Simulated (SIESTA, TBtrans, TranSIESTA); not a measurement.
# Transport through 1,2-ethanediamine between two Li chains (relaxed at zero bias, lead layers held), part 2 of 4

Which level of theory is enough for the transmission of 1,2-ethanediamine between two Li chains (relaxed at zero bias, lead layers held)? The current runs along the third cell vector; the first and last atoms are layers of the leads.

SIESTA 5.4.2, TranSIESTA 5.4.2 and TBtrans 5.4.2; PBE, numerical atomic orbitals (DZP), PseudoDojo norm-conserving files converted to PSML; other levels are named step by step (the session's first sound run).

So far. Step 2 (Relaxing the channel): The path lists 9 of the run's 10 geometries; the energy of the last one is missing from the table. From the first geometry to the last the energy changes by -0.204 eV. Step 3 (The electrode): SIESTA lists orbital radii in bohr. The longest on the lead's atoms, 8.99 bohr, is 4.76 Å, so two such orbitals overlap up to 9.51 Å; the nearest atoms of layers two apart are 11.80 Å apart.

### Step 4. The junction at zero bias

This step: PBE, numerical atomic orbitals (DZP), PseudoDojo norm-conserving files converted to PSML; open system by non-equilibrium Green functions (TranSIESTA 5.4.2).

System of this step: 1,2-ethanediamine between two Li chains as built, then relaxed. The cell holds 22 atoms: 10 Li, 2 N, 8 H and 2 C. Cell: a = 9.035 Å, b = 9.000 Å, c = 33.729 Å, α = 90.0°, β = 90.0°, γ = 90.0°. Regions: left electrode layer, 3 atoms (3 Li); scattering region, 16 atoms (4 Li, 2 N, 8 H and 2 C); right electrode layer, 3 atoms (3 Li). Vacuum lies along a and b. The structure's axis is c.

The scattering region is made self-consistent with the leads attached; the density comes from a contour in the complex plane, and the charge is free to flow in or out.

Input file DEV.fdf:

```
SystemLabel DEV
NumberOfAtoms 22
NumberOfSpecies 4
%block ChemicalSpeciesLabel
  1 3 Li
  2 7 N
  3 1 H
  4 6 C
%endblock ChemicalSpeciesLabel
LatticeConstant 1.0 Ang
%block LatticeVectors
  9.034941 0.000000 0.000000
  0.000000 9.000000 0.000000
  0.000000 0.000000 33.728760
%endblock LatticeVectors
AtomicCoordinatesFormat Ang
%block AtomicCoordinatesAndAtomicSpecies
  4.517471 4.500000 1.475000 1
  4.517471 4.500000 4.425000 1
  4.517471 4.500000 7.375000 1
  4.534815 4.500000 10.374398 1
  4.511142 4.499999 13.155654 1
  3.830320 4.499973 15.058333 2
  3.209572 5.333778 15.123533 3
  3.209597 3.666240 15.123535 3
  5.487923 5.397895 16.035429 3
  5.487929 3.602113 16.035439 3
  4.834972 4.500026 16.162182 4
  4.199973 4.500003 17.566577 4
  3.547030 5.397922 17.693326 3
  3.547011 3.602142 17.693325 3
  5.825361 3.666224 18.605222 3
  5.825358 5.333759 18.605235 3
  5.204630 4.500032 18.670429 2
  4.523799 4.500000 20.573105 1
  4.500127 4.500000 23.354361 1
  4.517471 4.500000 26.353760 1
  4.517471 4.500000 29.303760 1
  4.517471 4.500000 32.253760 1
%endblock AtomicCoordinatesAndAtomicSpecies
XC.Functional GGA
XC.Authors PBE
PAO.BasisSize DZP
PAO.EnergyShift 0.01 Ry
PAO.SplitNorm 0.15
Mesh.Cutoff 300 Ry
ElectronicTemperature 300 K
Spin non-polarized
MaxSCFIterations 200
SCF.MustConverge true
SCF.DM.Tolerance 0.002
SCF.H.Tolerance 0.03 eV
TS.SCF.DM.Tolerance 0.0001
TS.SCF.H.Tolerance 2.205e-04 Ry
SCF.Mixer.Method Pulay
SCF.Mixer.Weight 0.1
SCF.Mixer.History 10
WriteMullikenPop 1
PAO.Polarization.NonPerturbative true
%block kgrid.MonkhorstPack
  1 0 0 0.0
  0 1 0 0.0
  0 0 5 0.0
%endblock kgrid.MonkhorstPack
%block TS.Elecs
  Left
  Right
%endblock TS.Elecs
%block TS.Elec.Left
  HS ELEC.TSHS
  DM-init bulk
  chemical-potential Left
  semi-inf-direction -A3
  electrode-position 1
  bulk true
  Eta 0.0001 eV
  Out-of-core true
  tbt.Out-of-core false
%endblock TS.Elec.Left
%block TS.Elec.Right
  HS ELEC.TSHS
  DM-init bulk
  chemical-potential Right
  semi-inf-direction +A3
  electrode-position end -1
  bulk true
  Eta 0.0001 eV
  Out-of-core true
  tbt.Out-of-core false
%endblock TS.Elec.Right
%block TS.ChemPots
  Left
  Right
%endblock TS.ChemPots
%block TS.ChemPot.Left
  mu V/2
  contour.eq
    begin
      C-Left
      T-Left
    end
%endblock TS.ChemPot.Left
%block TS.Contour.C-Left
  part circle
  from -70.0 eV + V/2 to -10 kT + V/2
  points 40
  method g-legendre
%endblock TS.Contour.C-Left
%block TS.Contour.T-Left
  part tail
  from prev to inf
  points 10
  method g-fermi
%endblock TS.Contour.T-Left
%block TS.ChemPot.Right
  mu -V/2
  contour.eq
    begin
      C-Right
      T-Right
    end
%endblock TS.ChemPot.Right
%block TS.Contour.C-Right
  part circle
  from -70.0 eV - V/2 to -10 kT - V/2
  points 40
  method g-legendre
%endblock TS.Contour.C-Right
%block TS.Contour.T-Right
  part tail
  from prev to inf
  points 10
  method g-fermi
%endblock TS.Contour.T-Right
TS.Elecs.Neglect.Principal true
TS.Contours.Eq.Pole 2.5 eV
%block TS.Contours.nEq
  neq
%endblock TS.Contours.nEq
%block TS.Contour.nEq.neq
  part line
  from -|V|/2 - 5 kT to |V|/2 + 5 kT
  delta 0.02 eV
  method mid-rule
%endblock TS.Contour.nEq.neq
SaveElectrostaticPotential true
DM.UseSaveDM true
SolutionMethod transiesta
TS.Voltage 0 eV
TS.SCF.dQ.Converge false
TS.Contours.nEq.Eta 0.005 eV
```

Started as:

```sh
> OMP_NUM_THREADS=1 mpirun -n 4 siesta DEV.fdf > dzp.scf0.out
```

The log of the run:

```text
[set-up: chosen lines alone; mixer, timer, moment and ruler lines and repeats of a warning are left out throughout]
                           *  WELCOME TO SIESTA  *
reinit: Reading from file DEV.fdf
reinit: System Label: DEV
Semicore shell(s) with  2 electrons included in the valence for Li
# WARNING: This information might be incomplete!
siesta: System type = bulk
initatomlists: Number of atoms, orbitals, and projectors:     22   152   152
redata: Spin configuration                          = none
redata: Mesh Cutoff                                 =   300.0000 Ry
redata: Max. number of SCF Iter                     =      200
Total number of electrons:    56.000000
siesta: k-grid: Number of k-points = 3
ts: Voltage                                         =    0.0000 Volts
ts: Electronic temperature                          =  300.000000 K
ts: Solution method                                 =    BTD
ts:           >> Electrodes <<
ts: >> Left
ts:   Semi-infinite direction for electrode         = negative wrt. E3
ts:   Chemical shift                                =    0.000000 eV
ts:   Electronic temperature                        =  300.000000 K
ts:   Bulk H, S in electrode region                 =    T
ts: >> Right
ts:   Semi-infinite direction for electrode         = positive wrt. E3
ts:   Chemical shift                                =    0.000000 eV
ts:   Electronic temperature                        =  300.000000 K
ts:   Bulk H, S in electrode region                 =    T
ts:            >> Residual contour <<
ts:    Number of poles                              =   16
ts:          >> Equilibrium contour <<
 Left principal cell is perfect!
 Right principal cell is perfect!
Attempting to read DM, EDM from TSDE file... Failed...
Attempting to read DM from file... Failed...
transiesta: Initialization run using siesta
InitMesh: MESH = 96 x 96 x 360 = 3317760
InitMesh: Mesh cutoff (required, used) =   300.000   312.028 Ry
[...]
iscf     Eharris(eV)        E_KS(eV)     FreeEng(eV)     dDmax    Ef(eV) dHmax(eV)
   scf:    1    -2968.071699    -2963.763987    -2963.765077  1.877001 -3.512835  5.432416
   scf:    2    -2965.612836    -2965.043572    -2965.044962  0.074164 -3.634618  2.772039
   scf:    3    -2965.994996    -2965.553656    -2965.555262  0.030538 -3.578612  1.806590
   scf:    4    -2966.767029    -2966.347537    -2966.350279  0.180402 -3.514274  0.747709
   scf:    5    -2966.456913    -2966.426557    -2966.429680  0.108378 -3.467685  0.606714
   scf:    6    -2966.315418    -2966.414829    -2966.418338  0.118377 -3.473987  1.248304
   scf:    7    -2966.446095    -2966.431664    -2966.435111  0.017107 -3.462723  0.927400
   scf:    8    -2966.460226    -2966.450738    -2966.454042  0.029691 -3.434639  0.294569
   scf:    9    -2966.453184    -2966.452333    -2966.455626  0.005381 -3.428263  0.094502
   scf:   10    -2966.452545    -2966.452562    -2966.455823  0.003558 -3.424162  0.015517
   scf:   11    -2966.452282    -2966.452457    -2966.455698  0.000989 -3.421097  0.064393
   scf:   12    -2966.452424    -2966.452561    -2966.455827  0.006139 -3.422347  0.026063
   scf:   13    -2966.452565    -2966.452589    -2966.455851  0.001678 -3.420479  0.016368
SCF Convergence by DM+H criterion
max |DM_out - DM_in|         :     0.0016776319
max |H_out - H_in|      (eV) :     0.0163683201
SCF cycle converged after 13 iterations
[...]
*  WELCOME TO TRANSIESTA  *
[...]
transiesta: Initializing bulk DM in electrodes.
[...]
transiesta: Charge distribution, target =     56.00000
Total charge                  [Q]  :     55.90462
Device                        [D]  :     37.46325
Left                          [E1] :     8.48523
Left                 / device [C1] :     0.47807
Right                         [E2] :     8.48523
Right                / device [C2] :     0.47807
Other                         [O]  :      0.51477
Excess charge                [dQ]  : -9.53835E-02
ts-q:         D        E1        C1        E2        C2         dQ
ts-q:    37.525     8.485     0.480     8.485     0.480 -0.302E-01
[...]
iscf     Eharris(eV)        E_KS(eV)     FreeEng(eV)     dDmax    Ef(eV) dHmax(eV)
ts-scf:    1    -3051.400741    -3051.039205    -3051.039205  0.016970 -3.420479  0.418401
ts-q:    37.425     8.485     0.476     8.485     0.476 -0.138E+00
ts-scf:    2    -3050.362026    -3050.739462    -3050.739462  0.022865 -3.420479  0.222937
ts-q:    37.448     8.485     0.478     8.485     0.478 -0.110E+00
ts-scf:    3    -3050.947166    -3050.835395    -3050.835395  0.003472 -3.420479  0.131799
ts-q:    37.449     8.485     0.481     8.485     0.481 -0.104E+00
ts-scf:    4    -3050.968206    -3050.899965    -3050.899965  0.008402 -3.420479  0.043328
ts-q:    37.449     8.485     0.480     8.485     0.480 -0.105E+00
ts-scf:    5    -3050.973406    -3050.937075    -3050.937075  0.003884 -3.420479  0.022565
ts-q:    37.447     8.485     0.481     8.485     0.481 -0.106E+00
ts-scf:    6    -3050.932681    -3050.935235    -3050.935235  0.000686 -3.420479  0.009616
ts-q:    37.448     8.485     0.481     8.485     0.481 -0.105E+00
ts-scf:    7    -3050.943850    -3050.939096    -3050.939096  0.000532 -3.420479  0.005318
ts-q:    37.448     8.485     0.481     8.485     0.481 -0.105E+00
ts-scf:    8    -3050.933811    -3050.936527    -3050.936527  0.000173 -3.420479  0.002510
ts-q:    37.448     8.485     0.481     8.485     0.481 -0.105E+00
ts-scf:    9    -3050.938672    -3050.937502    -3050.937502  0.000180 -3.420479  0.002347
ts-q:    37.448     8.485     0.481     8.485     0.481 -0.104E+00
ts-scf:   10    -3050.936714    -3050.937064    -3050.937064  0.000125 -3.420479  0.001181
ts-q:    37.448     8.485     0.481     8.485     0.481 -0.105E+00
ts-scf:   11    -3050.935267    -3050.936229    -3050.936229  0.000102 -3.420479  0.000100
ts-q:    37.448     8.485     0.481     8.485     0.481 -0.105E+00
ts-scf:   12    -3050.935864    -3050.936059    -3050.936059  0.000013 -3.420479  0.000152
SCF Convergence by DM+H criterion
max |DM_out - DM_in|         :     0.0000131529
max |H_out - H_in|      (eV) :     0.0001522979
     Q(TS) - Q(dev)          :    -0.1046938417
SCF cycle converged after 12 iterations
[...]
siesta: E_KS(eV) =            -2966.3927
[...]
Max    0.082226    constrained
[...]
Max    0.082226    constrained
[...]
transiesta: Charge distribution, target =     56.00000
Total charge                  [Q]  :     55.89531
Device                        [D]  :     37.44800
Left                          [E1] :     8.48523
Left                 / device [C1] :     0.48104
Right                         [E2] :     8.48523
Right                / device [C2] :     0.48104
Other                         [O]  :      0.51477
Excess charge                [dQ]  : -1.04694E-01
[...]
siesta: Final energy (eV):
siesta:  Band Struct. =   -1470.665430
siesta:       Kinetic =    2141.029151
siesta:       Hartree =    3294.402796
siesta:         Edftu =       0.000000
siesta:       Eso     =       0.000000
siesta:    Ext. field =       0.000000
siesta:         Exch. =    -751.072000
siesta:         Corr. =     -48.739830
siesta:     Bulk bias =       0.000000
siesta:   Exch.-corr. =    -799.811830
siesta:  Ion-electron =   -9224.173886
siesta:       Ion-ion =    1622.161080
siesta:       Ekinion =       0.000000
siesta: D3 dispersion =       0.000000
siesta:         Total =   -2966.392688
ts:         E-dN  =       0.000000
ts:     Band Stru =    -830.413414
ts:       Kinetic =    1296.324600
ts:      Ion-elec =   -8464.012706
ts:         Total =   -3050.936059
siesta:         Fermi =      -3.420479
siesta: Atomic forces (eV/Ang):
siesta:      1    0.000006    0.000000    0.009555
siesta:      2    0.000561   -0.000000    0.029160
siesta:      3   -0.001505   -0.000000    0.003819
siesta:      4    0.025848    0.000002   -0.082226
siesta:      5   -0.036550   -0.000000   -0.000175
siesta:      6   -0.026150    0.002645   -0.002984
siesta:      7    0.008168    0.014034   -0.042846
siesta:      8    0.006690   -0.016326   -0.042451
siesta:      9   -0.011611   -0.007920   -0.016748
siesta:     10   -0.012036    0.008886   -0.016560
siesta:     11   -0.019974   -0.001590   -0.011700
siesta:     12    0.020132    0.001508    0.011795
siesta:     13    0.011993   -0.008823    0.016585
siesta:     14    0.011596    0.007901    0.016751
siesta:     15   -0.008000   -0.014237    0.042820
siesta:     16   -0.006627    0.016373    0.042450
siesta:     17    0.025814   -0.002462    0.002904
siesta:     18    0.036551    0.000002    0.000175
siesta:     19   -0.025849   -0.000003    0.082226
siesta:     20    0.001504    0.000000   -0.003819
siesta:     21   -0.000562    0.000000   -0.029159
siesta:     22   -0.000006   -0.000000   -0.009555
siesta: ----------------------------------------
siesta:    Tot   -0.000005   -0.000009    0.000017
[...]
WARNING: BASIS_ENTHALPY and BASIS_HARRIS_ENTHALPY files are deprecated. They will be removed in future releases.
[...]
Mulliken Atomic Populations:
Atom #   charge [q] valence [e]  Species
     1     0.000000    3.000000  Li
     2    -0.000184    3.000184  Li
     3     0.017052    2.982948  Li
     4     0.064375    2.935625  Li
     5    -0.142596    3.142596  Li
     6     0.193062    4.806938  N
     7    -0.012033    1.012033  H
     8    -0.012054    1.012054  H
     9    -0.181856    1.181856  H
    10    -0.181834    1.181834  H
    11     0.308415    3.691585  C
    12     0.308419    3.691581  C
    13    -0.181834    1.181834  H
    14    -0.181856    1.181856  H
    15    -0.012035    1.012035  H
    16    -0.012056    1.012056  H
    17     0.193062    4.806938  N
    18    -0.142595    3.142595  Li
    19     0.064375    2.935625  Li
    20     0.017052    2.982948  Li
    21    -0.000184    3.000184  Li
    22     0.000000    3.000000  Li
--------------------
 Total     0.104694
dhscf: Vacuum level (max, mean) =   -0.093211   -0.895587 eV
[...]
Job completed
Job completed
```

The job ended after 32 s (4 MPI ranks of Arm Neoverse V1, shared host; peak memory 1.3 GiB).

This step gave:

| Item | Value |
| --- | --- |
| orbitals | 152 |
| excess charge of the open region | -0.105 e |

The open region is not held to a fixed charge; it ends 0.10 electron under neutrality, which is much: levels can be shifted.

### Step 5. Transmission at zero bias

This step: PBE, numerical atomic orbitals (DZP), PseudoDojo norm-conserving files converted to PSML; open system by non-equilibrium Green functions (TBtrans 5.4.2).

With the Hamiltonian fixed, the transmission follows on an energy grid along the real axis; no further self-consistency is needed.

Input file TBT.fdf:

```
TS.Voltage 0 eV
%block TBT.k
  1 0 0 0.0
  0 1 0 0.0
  0 0 1 0.0
%endblock TBT.k
%block TBT.Contour.line
  from -2.0125 eV to 2.0125 eV
  delta 0.025 eV
  method mid-rule
%endblock TBT.Contour.line
TBT.T.Bulk true
TBT.DOS.Gf true
TBT.T.Eig 3
TBT.Elecs.Eta 0.0001 eV
TBT.DOS.A true
TBT.Current.Orb true
%include DEV.fdf
```

Started as:

```sh
> OMP_NUM_THREADS=1 mpirun -n 4 tbtrans TBT.fdf > dzp.tbt0.out
```

The log of the run:

```text
[set-up: chosen lines alone; mixer, timer, moment and ruler lines and repeats of a warning are left out throughout]
                           *  WELCOME TO TBtrans  *
reinit: Reading from file TBT.fdf
reinit: System Label: DEV
tbt: Number of transport k-points = 1
tbt: Electronic temperature (reference)             =  300.0000 K
tbt: No applied bias
tbt:           >> Electrodes <<
tbt: >> Left
tbt:   Chemical shift                               =    0.000000 eV
tbt:   Electronic temperature                       =  300.000000 K
tbt:   Electrode self-energy imaginary Eta          =  0.1000E-03 eV
tbt: >> Right
tbt:   Chemical shift                               =    0.000000 eV
tbt:   Electronic temperature                       =  300.000000 K
tbt:   Electrode self-energy imaginary Eta          =  0.1000E-03 eV
ts:              >> TBtrans contour <<
 Left principal cell is perfect!
 Right principal cell is perfect!
Region (16): [A]-device
  [ 4 -- 19 ]
  [ 1 -- 3 ]
  [ 4 -- 5 ]
  [ 20 -- 22 ]
  [ 18 -- 19 ]
Region (3): [TRI] device region
tbt: [memory] sum of electrode and sparse: 728.898 kB
tbt: Estimated file size of DEV.TBT.nc: 7.917 MB
[...]
Currents (ensure entire Fermi function window):
Left -> Right, V [V] / I [A]:  0.00000     V /  0.00000     A
Left -> Right, V [V] / P [W]:  0.00000     V /  0.00000     W
```

Wall time 0.78 s (4 MPI ranks); peak memory 0.22 GiB.

This step gave:

- transmission at the Fermi level: 0.01561
- open channels of the lead: 0.9995
- conductance: 0.01558 G₀
- thermopower: -3.781 μV/K

One spin; set to 0 where a lead has no channel. The transmission by energy, zero at the Fermi level:

| energy (eV) | transmission |
| --- | --- |
| -2.000 | 0 |
| -1.800 | 0 |
| -1.600 | 0 |
| -1.400 | 0 |
| -1.200 | 0 |
| -1.000 | 0 |
| -0.800 | 0 |
| -0.600 | 0.00970 |
| -0.400 | 0.0107 |
| -0.200 | 0.0135 |
| 0.000 | 0.0156 |
| 0.200 | 0.0168 |
| 0.400 | 0.0178 |
| 0.600 | 0.0195 |
| 0.800 | 0.0229 |
| 1.000 | 0.0305 |
| 1.200 | 0.0520 |
| 1.275 | 0.118 |
| 1.375 | 0.483 |
| 1.400 | 0.260 |
| 1.525 | 0.900 |
| 1.600 | 0.0538 |
| 1.800 | 0.0701 |
| 2.000 | 0.103 |

Mulliken DOS an atom, one spin over height of the atomic layer and energy from the Fermi level.

log10 of the mean of each cell in states/eV; the least values stand at a floor. Values, 12 rows by 8 columns:
```
-1.6 -0.2 -1.8 -1.6 -1.6 -1.8 -0.2 -1.6
-0.3  0.0 -0.9 -1.2 -1.2 -0.9  0.0 -0.3
-0.9 -0.5 -1.3 -1.6 -1.6 -1.3 -0.5 -0.9
-1.0 -0.8 -1.8 -2.1 -2.1 -1.8 -0.8 -1.0
-0.8 -0.7 -2.0 -2.3 -2.3 -2.0 -0.7 -0.8
-0.7 -0.6 -2.1 -2.4 -2.4 -2.1 -0.6 -0.7
-0.6 -0.4 -2.2 -2.4 -2.4 -2.2 -0.4 -0.6
-0.4 -0.2 -2.2 -2.5 -2.5 -2.2 -0.2 -0.4
-0.8 -0.8 -2.9 -3.1 -3.1 -2.9 -0.8 -0.8
-4.8 -5.1 -5.7 -5.7 -5.7 -5.7 -5.1 -4.8
-5.0 -5.6 -5.7 -5.7 -5.7 -5.7 -5.6 -5.0
-5.0 -5.7 -5.7 -5.7 -5.7 -5.7 -5.7 -5.0
```
Columns: height of the atomic layer (Å) from 10.4 to 23.4 (not evenly spaced); rows upwards: energy from the Fermi level (eV) from -2 to 2.

One spin. Table of open channels of the lead by energy, zero at the Fermi level:

```csv
energy (eV),open channels of the lead
-0.800,9.5e-8
-0.700,0.998
-0.600,0.999
-0.500,0.999
-0.400,0.999
-0.300,0.999
-0.200,0.999
-0.100,0.999
0.000,0.999
0.100,1.000
0.200,1.000
0.300,1.000
0.400,1.000
0.500,1.000
0.600,1.000
0.700,1.000
0.800,1.000
0.900,1.000
1.000,1.000
1.100,1.000
1.200,1.000
1.300,0.999
1.400,0.999
1.500,2.99
1.600,2.00
1.700,2.00
1.800,2.00
1.900,2.00
2.000,2.00
```

The eigenchannel transmission by energy, zero at the Fermi level:

```
energy (eV)  channel 1  channel 2  channel 3
     -2.000    1.9e-16    4.1e-18    1.5e-18
     -1.900    2.6e-16    2.8e-18    2.4e-18
     -1.800    3.8e-16    2.6e-18    1.3e-18
     -1.700    6.0e-16    3.0e-18    2.4e-18
     -1.600    1.1e-15    3.9e-18    3.9e-18
     -1.500    2.1e-15    3.7e-18    1.3e-18
     -1.400    4.8e-15    7.4e-18    2.6e-18
     -1.300    1.3e-14    1.0e-17    3.9e-18
     -1.200    4.1e-14    1.4e-17    6.1e-18
     -1.100    1.7e-13    3.0e-17    2.6e-18
     -1.000    1.1e-12    5.2e-17    1.3e-18
     -0.900    1.5e-11    9.4e-17    3.7e-18
     -0.800     2.1e-9    2.0e-16    9.8e-18
     -0.700     0.0168    1.6e-15    8.7e-19
     -0.600    0.00970    5.0e-16    8.2e-18
     -0.500    0.00965    4.7e-16    5.0e-18
     -0.400     0.0107    5.4e-16    6.3e-18
     -0.300     0.0121    3.5e-16    4.3e-18
     -0.200     0.0135    2.5e-16    2.4e-17
     -0.100     0.0147    2.7e-16    2.8e-18
      0.000     0.0156    2.2e-16    6.5e-18
      0.100     0.0163    2.2e-16    1.3e-17
      0.200     0.0168    2.2e-16    2.1e-17
      0.300     0.0173    2.3e-16    2.7e-17
      0.400     0.0178    3.3e-16    5.4e-17
      0.500     0.0185    6.3e-16    1.3e-16
      0.600     0.0195    1.6e-15    4.0e-16
      0.700     0.0209    4.9e-15    1.4e-15
      0.800     0.0229    1.8e-14    5.4e-15
      0.900     0.0259    8.8e-14    2.6e-14
      1.000     0.0305    5.6e-13    1.6e-13
      1.100     0.0378    5.7e-12    1.5e-12
      1.200     0.0520    1.5e-10    2.7e-11
      1.300     0.0187     1.8e-6     2.7e-9
      1.400      0.260     8.4e-5     3.8e-8
      1.500      0.569    0.00267     9.2e-5
      1.600     0.0350     0.0188     6.7e-8
      1.700     0.0317     0.0248    9.5e-10
      1.800     0.0392     0.0309    1.7e-10
      1.900     0.0467     0.0384    6.0e-11
      2.000     0.0549     0.0483    3.0e-11
```

The conductance is 0.0156 G0. At the Fermi level one eigenchannel carries it, with T = 0.016. The thermopower is negative, since T(E) rises through the Fermi level. By hand: With G0 = 2e²/h = 77.48 µS, G = 0.0156 × 77.48 µS = 1.21 µS, a resistance of 828 kΩ. Mott's formula S = −(π²k²T/3e) d ln T/dE has the factor 7.33 µV/K × eV at 300 K; T(−0.05 eV) = 0.01518 and T(+0.05 eV) = 0.01598 give a slope of 0.512 per eV and S ≈ -3.75 µV/K, against -3.78 from the full integral.

[end of part 2 of 4]

[Logs are printed without paths, hosts, clocks, repeated set-up lines and the standing remarks that a program may print on its own settings, such as how far it seeks lower states.]

[Hosts, paths, dates, database ids (printed as entryN), source tags and the programs' standing remarks are cut or masked in the printed files.]

[The hand estimate by Mott's formula is printed only where it lies within 25 % of the full integral.]
